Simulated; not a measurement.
**W2C(OH)2 MXene bilayer (AB) in a perpendicular field**

Aim: how the W2C(OH)2 MXene bilayer (AB) screens a field along its normal, and what the field does to its bands. A positive field points along +c.

Main program and level: unnamed code; plane-wave DFT, PBE-D3(BJ), built-in PAW, in the first sound run; inputs show where later runs differ.

Most raw output is cut from this account.

**1. Set-up**

The cell holds 14 atoms: 4 H, 4 O, 4 W and 2 C. Its edges and angles: a = 3.125 Å, b = 3.125 Å, c = 62.189 Å, α = 90.0°, β = 90.0°, γ = 120.0°. Regions: layer 1: W2C(OH)2 MXene, 7 atoms (2 H, 2 O, 2 W and 1 C); layer 2: W2C(OH)2 MXene, 7 atoms (2 H, 2 O, 2 W and 1 C). Vacuum lies along c.

**2. Relaxing the slab**

The starting cell is a guess, so the in-plane lattice and the atoms are relaxed first, with the slab cut off from its images along the normal.

File input.yaml:

```yaml
crystal:
  lattice:
    - [3.125408, 0.0, 0.0]
    - [-1.562704, 2.7066827252, 0.0]
    - [0.0, 0.0, 62.1887831672]
  atoms:
    - { symbol: H, position: [0.3333333333, 0.6666666667, 0.374665636] }
    - { symbol: O, position: [0.3333333333, 0.6666666667, 0.3904241049] }
    - { symbol: W, position: [0.6666666667, 0.3333333333, 0.4082567912] }
    - { symbol: C, position: [0.0, 0.0, 0.4280867776] }
    - { symbol: W, position: [0.3333333333, 0.6666666667, 0.4479167642] }
    - { symbol: O, position: [0.6666666667, 0.3333333333, 0.4657494505] }
    - { symbol: H, position: [0.6666666667, 0.3333333333, 0.4815079192] }
    - { symbol: H, position: [0.6666666667, 0.3333333333, 0.5184920808] }
    - { symbol: O, position: [0.6666666667, 0.3333333333, 0.5342505495] }
    - { symbol: W, position: [0.0, 0.0, 0.5520832358] }
    - { symbol: C, position: [0.3333333333, 0.6666666667, 0.5719132224] }
    - { symbol: W, position: [0.6666666667, 0.3333333333, 0.5917432088] }
    - { symbol: O, position: [0.0, 0.0, 0.6095758951] }
    - { symbol: H, position: [0.0, 0.0, 0.625334364] }
  periodic: [true, true, false]
kpoints:
  mp_grid: { grid: [12, 12, 1] }
hamiltonian:
  xc: pbe
  dispersion: d3bj
scf:
  occupations: { method: fermi_dirac, width: 0.05 }
  convergence: { dr2_threshold: 1.0e-09 }
relax:
  f_tol: 0.004
  max_steps: 90
  cell: {}
output:
  write_potential: true
  write_density: true
  volumetric_format: npy
```

Launch:

```
$ dft run input.yaml --threads 4 --pin off --max-ram 6144MiB --backend cpu --events-out ev --progress --plain --runs-dir out
```

Elapsed: 2.5 min, on 4 threads of Intel Xeon Platinum 8488C (Sapphire Rapids), shared host; peak memory 1.4 GiB; 9.5 min of CPU time.

Relaxation path:

```
step  energy less that of the first step (eV)  largest force component (eV/Å)  volume (Å³)
   1                                   0.0000                          4.1418       526.09
   2                                  -1.8403                          0.9091       501.66
   3                                  -2.1552                          0.3447       488.98
   4                                  -2.3399                          1.1035       466.95
   5                                  -2.5163                          0.6781       454.04
   6                                  -2.5857                          0.3420       450.79
   7                                  -2.5931                          0.3352       451.72
   8                                  -2.5974                          0.0236       451.36
   9                                  -2.5974                          0.0163       451.38
  10                                  -2.5976                          0.0060       451.23
  11                                  -2.5975                          0.0005       451.29
 12*                                  -2.5617                          0.0059       451.29
  13                                  -2.5644                          0.0186       449.54
  14                                  -2.5643                          0.0008       449.70
 15*                                  -2.5626                          0.0010       449.70
```

Relaxation steps marked * repeat the geometry before them on a plane-wave basis chosen anew for their cell, so energy and pressure can jump there.

Forces are held to the 12 operations that the run works with; a distortion that breaks them can't arise in this run.

```
cell as run  before  after  change
      a (Å)   3.125  2.890  -7.5 %
      b (Å)   3.125  2.890  -7.5 %
```

The atoms that moved most (Å, along periodic axes as changes of fractional coordinates times the final cell, across vacuum about the mean position):

```
atom     dx     dy      dz  length
 H14  0.000  0.000   0.856   0.856
  H1  0.000  0.000  -0.856   0.856
 O13  0.000  0.000   0.852   0.852
  O2  0.000  0.000  -0.852   0.852
  W3  0.000  0.000  -0.475   0.475
 W12  0.000  0.000   0.475   0.475
  C4  0.000  0.000  -0.361   0.361
 C11  0.000  0.000   0.361   0.361
```

This step gave:

```
energy at zero smearing : -44372.5310 eV
```

The lattice constant a goes from 3.125 to 2.890 Å.

**3. Single point, field 0**

A sawtooth potential applies the field, turning back in the middle of the vacuum. With the dipole correction the typed value is the field outside the slab. The induced dipole is small, so the SCF threshold is tight.

The cell differs from the one that the last finished run ended in (c 62.189 → 35.302 Å).

File input.yaml:

```yaml
crystal:
  lattice:
    - [2.8896286528, 0.0, 0.0]
    - [-1.4448143264, 2.5024918208, 0.0]
    - [0.0, 0.0, 35.3016422653]
  atoms:
    - { symbol: H, position: [0.3333333333, 0.6666666667, 0.2549456462] }
    - { symbol: O, position: [0.3333333333, 0.6666666667, 0.2828323946] }
    - { symbol: W, position: [0.6666666667, 0.3333333333, 0.3249224499] }
    - { symbol: C, position: [0.0, 0.0, 0.3630770942] }
    - { symbol: W, position: [0.3333333333, 0.6666666667, 0.4016253929] }
    - { symbol: O, position: [0.6666666667, 0.3333333333, 0.442784286] }
    - { symbol: H, position: [0.6666666667, 0.3333333333, 0.4711495302] }
    - { symbol: H, position: [0.6666666667, 0.3333333333, 0.5288504698] }
    - { symbol: O, position: [0.6666666667, 0.3333333333, 0.557215714] }
    - { symbol: W, position: [0.0, 0.0, 0.5983746071] }
    - { symbol: C, position: [0.3333333333, 0.6666666667, 0.6369229058] }
    - { symbol: W, position: [0.6666666667, 0.3333333333, 0.6750775501] }
    - { symbol: O, position: [0.0, 0.0, 0.7171676054] }
    - { symbol: H, position: [0.0, 0.0, 0.7450543538] }
kpoints:
  mp_grid: { grid: [18, 18, 1] }
  band_path:
    path: [[0, 0, 0], [0.5, 0, 0], [0.33333333, 0.33333333, 0], [0, 0, 0]]
    npoints: 16
hamiltonian:
  xc: pbe
  dispersion: d3bj
scf:
  occupations: { method: fermi_dirac, width: 0.05 }
  convergence: { dr2_threshold: 1.0e-10 }
efield:
  axis: 3
  dipole_correction: true
  ramp_position: 0.97
  ramp_width: 0.06
  amplitude: 0
output:
  dos: { projected: true, e_range: [-6, 5] }
  bader: true
  write_potential: true
  write_density: true
  volumetric_format: npy
  elf: true
```

Wall time 58 s (4 threads); peak memory 1.1 GiB.

Numbers from this step:

```yaml
energy_at_zero_smearing: -44372.5674 eV
work_function_upper_face: 2.490 eV
dipole_along_the_normal: -1.61e-6 e·Å
```

Running mean over a fixed 2.5 Å (it still follows the layers) of the planar mean; the ramp of the sawtooth is left out. Electron's electrostatic potential energy less the Fermi level against z:

```
z (Å)  electron's electrostatic potential energy less the Fermi level (eV)
    4                                                                 2.49
    5                                                                 2.47
    6                                                                 2.40
    7                                                                 2.11
    8                                                                0.859
    9                                                                -1.97
   10                                                                -7.13
   11                                                                -13.7
   12                                                                -14.9
   13                                                                -13.9
   14                                                                -14.6
   15                                                                -12.3
   16                                                                -4.40
   17                                                               -0.393
   18                                                                0.183
   19                                                                -2.92
   20                                                                -9.99
   21                                                                -14.2
   22                                                                -14.4
   23                                                                -14.4
   24                                                                -14.0
   25                                                                -9.61
   26                                                                -3.02
   27                                                                0.374
   28                                                                 1.90
   29                                                                 2.35
   30                                                                 2.46
   31                                                                 2.48
```

The density of states has structure finer than the step of the table below, so its rows give means over 0.2 eV, whole bins alone (the curve runs from -6 to 1.83 eV). Peaks (eV: height): -5.83: 19.2, -5.75: 18.9, -5.53: 13.5, -5.37: 9.21, -0.82: 7.41, -0.10: 7.47, 0.12: 10.7.

The density of states by energy, zero at the Fermi level; means over each step:

```
energy (eV)  density of states (states/eV a cell)
       -5.8                                  15.8
       -5.6                                  12.2
       -5.4                                  7.18
       -5.2                                  2.66
       -5.0                                  2.87
       -4.8                                  2.06
       -4.6                                  1.70
       -4.4                                  1.49
       -4.2                                  1.54
       -4.0                                  1.55
       -3.8                                  2.23
       -3.6                                  4.66
       -3.4                                  4.68
       -3.2                                  2.45
       -3.0                                  1.79
       -2.8                                  1.41
       -2.6                                  1.28
       -2.4                                  1.28
       -2.2                                  2.77
       -2.0                                  2.82
       -1.8                                  2.30
       -1.6                                  1.87
       -1.4                                  4.65
       -1.2                                  4.38
       -1.0                                  4.10
       -0.8                                  5.65
       -0.6                                  3.68
       -0.4                                  2.94
       -0.2                                  4.04
        0.0                                  6.28
        0.2                                  7.04
        0.4                                  6.56
        0.6                                  5.56
        0.8                                  4.79
        1.0                                  5.67
        1.2                                  5.97
        1.4                                  6.73
        1.6                                  9.25
```

Projected DOS per atom over height of the atomic layer and energy from the Fermi level. Layers: H O W C W O H H O W C W O H from below.

Ten even steps from '_' (0.00 states/eV) to '@' (2.11 states/eV), each cell a mean:
```
__..%%__%%..____..%%__%%..__
____++__++________++__++____
____==__==________==__==____
____==__==________==__==____
____++..**________**..++____
____==__--________--__==____
____::__::________::__::____
____==__==________==__==____
____==..==________==..==____
____::__::________::__::____
____::__::________::__::____
____..__..________..__..____
____..________________..____
____..__..________..__..____
____::::::________::::::____
__....::....____....::....__
________..________..________
____..__..________..__..____
____..__..________..__..____
____......________......____
__##--::::++____++::::--##__
__@@==++++@@____@@++++==@@__
```
Columns: height of the atomic layer (Å) from 9 to 26.3 (not evenly spaced); rows upwards: energy from the Fermi level (eV) from -5.96 to 1.78.

Electronic bands along the path, in eV, zero at the Fermi level:

```
  point  band 43  band 44  band 45  band 46  band 47  band 48  band 49  band 50
      Γ    -1.48    -1.48    -1.47    -1.47    -0.47    -0.04    -0.04     0.33
halfway    -1.80    -1.67    -0.64    -0.41    -0.26     0.05     0.16     0.16
      M    -1.46    -1.46     1.90     1.91     2.03     2.17     2.24     2.81
halfway    -0.91    -0.90     0.78     0.87     1.17     1.31     1.68     1.80
      K    -0.31    -0.23    -0.23    -0.09     0.24     0.24     1.34     1.34
halfway    -2.47    -2.36    -0.99    -0.89     0.17     0.17     0.55     1.03
      Γ    -1.48    -1.48    -1.47    -1.47    -0.47    -0.04    -0.04     0.33
```

Valence density in the ca plane at fractional y = 0.000, with atoms of C and W and O and H within 0.2 Å of it. It is the smooth field of the valence electrons, not physical close to the nuclei.

Ten even steps from '0' (0.0 e/Å³) to '9' (1.8 e/Å³), each cell a mean:
```
00000000000000000000000000112479952110000000
00000000000000000000000011122346532221100000
00000000000000000000001122244322223532221000
00000000000000000000001332367421125752332100
00000000000000000000001222256322224642221000
00000000000000000000000111133334433321111000
00000000000000000000000000112368742211000000
00000000000000000000000000112489963110000000
```
Columns run along c (16.0 Å, from fractional 0.04 to 0.50 of the cell), rows up along a (2.9 Å). Atoms in or near the plane, at fractional coordinates: C at (0.36, 0.00).

Electrostatic potential energy in the ca plane at fractional y = 0.000, with atoms of C and W and O and H within 0.2 Å of it. With pseudopotentials it is smooth inside the atoms' cores, unlike the true potential.

Values in eV, 5 rows by 16 columns, each cell a mean:
```
  9   8 -12 -45 -10   5   3 -25 -14   5   9   9   9   9   9   9
  8   8   2 -12   1  -2  -8   5   7   8   9   9   9   9   9   9
  8   7   5   2   3  -7 -15   6   8   8   9   9   9   9   9   9
  8   8  -2 -26  -1   1  -3  -1   5   7   9   9   9   9   9   9
  9   8 -15 -46 -13   6   4 -35 -28   4   9   9   9   9   9   9
```
Columns run along c (16.0 Å, from fractional 0.50 to 0.96 of the cell; values clipped at the 3rd and 97th percentile), rows up along a (2.9 Å). Atoms in or near the plane, at fractional coordinates: W at (0.60, 0.00), O at (0.72, 0.00), H at (0.75, 0.00).

ELF in the ca plane at fractional y = 0.000, with atoms of C and W and O and H within 0.2 Å of it. It is the smooth field of the valence electrons, not physical close to the nuclei.

Values, 5 rows by 16 columns, each cell a mean:
```
0.00 0.00 0.00 0.01 0.05 0.10 0.06 0.03 0.07 0.19 0.46 0.57 0.51 0.21 0.07 0.03
0.00 0.00 0.00 0.01 0.05 0.10 0.07 0.14 0.45 0.22 0.30 0.53 0.31 0.21 0.45 0.14
0.00 0.00 0.00 0.01 0.06 0.10 0.08 0.23 0.63 0.27 0.37 0.26 0.33 0.26 0.64 0.22
0.00 0.00 0.00 0.01 0.05 0.10 0.06 0.08 0.30 0.19 0.32 0.67 0.35 0.20 0.30 0.09
0.00 0.00 0.00 0.01 0.05 0.10 0.05 0.02 0.03 0.20 0.50 0.39 0.55 0.22 0.04 0.03
```
Columns run along c (16.0 Å, from fractional 0.04 to 0.50 of the cell), rows up along a (2.9 Å). Atoms in or near the plane, at fractional coordinates: C at (0.36, 0.00).

The work function of the upper face is 2.49 eV.

**4. Atoms held, field 0.1 V/Å**

input.yaml, as its differences from that of step 3:

```diff
@@ -36,6 +36,4 @@
   ramp_width: 0.06
-  amplitude: 0
+  amplitude: 0.1
 output:
-  dos: { projected: true, e_range: [-6, 5] }
-  bader: true
   write_potential: true
@@ -43,2 +41 @@
   volumetric_format: npy
-  elf: true
```

It took 33 s on 4 threads; peak memory 1 GiB; 2.1 min of CPU time.

The dipole is 0.0909 e·Å.

**5. Single point, field -0.1 V/Å**

input.yaml, as its differences from that of step 4:

```diff
@@ -36,3 +36,3 @@
   ramp_width: 0.06
-  amplitude: 0.1
+  amplitude: -0.1
 output:
```

Wall time 30 s (4 threads); peak memory 1 GiB.

The dipole is -0.0909 e·Å.

**6. Single point, field 0.5 V/Å**

input.yaml, as its differences from that of step 5:

```diff
@@ -36,3 +36,3 @@
   ramp_width: 0.06
-  amplitude: -0.1
+  amplitude: 0.5
 output:
```

Run time: 37 s. Hardware: 4 threads; peak memory 1 GiB.

The dipole is 0.455 e·Å.

**7. Single point, field -0.3 V/Å**

input.yaml, as its differences from that of step 6:

```diff
@@ -36,4 +36,6 @@
   ramp_width: 0.06
-  amplitude: 0.5
+  amplitude: -0.3
 output:
+  dos: { projected: true, e_range: [-6, 5] }
+  bader: true
   write_potential: true
@@ -41 +43,2 @@
   volumetric_format: npy
+  elf: true
```

Run time: 73 s. Hardware: 4 threads; peak memory 1.1 GiB; 4.8 min of CPU time.

The dipole is -0.273 e·Å.

(Continued in part 2 of 2.)

[Logs are printed without paths, hosts, clocks, repeated set-up lines and the standing remarks that a program may print on its own settings, such as how far it seeks lower states.]

[Hosts, paths, dates, database ids (printed as entryN), source tags and the programs' standing remarks are cut or masked in the printed files.]

[Maps of the electrostatic potential energy from the program leave out the sawtooth potential of an applied field or a dipole correction, so their vacuum need not be flat; planar profiles and work functions include it.]

[The density of states shown here was stored with 400 of the rows of the run's finer table, so its peaks can read low, often by over a quarter, or be missed, and its means over a window can be off by a tenth or more.]
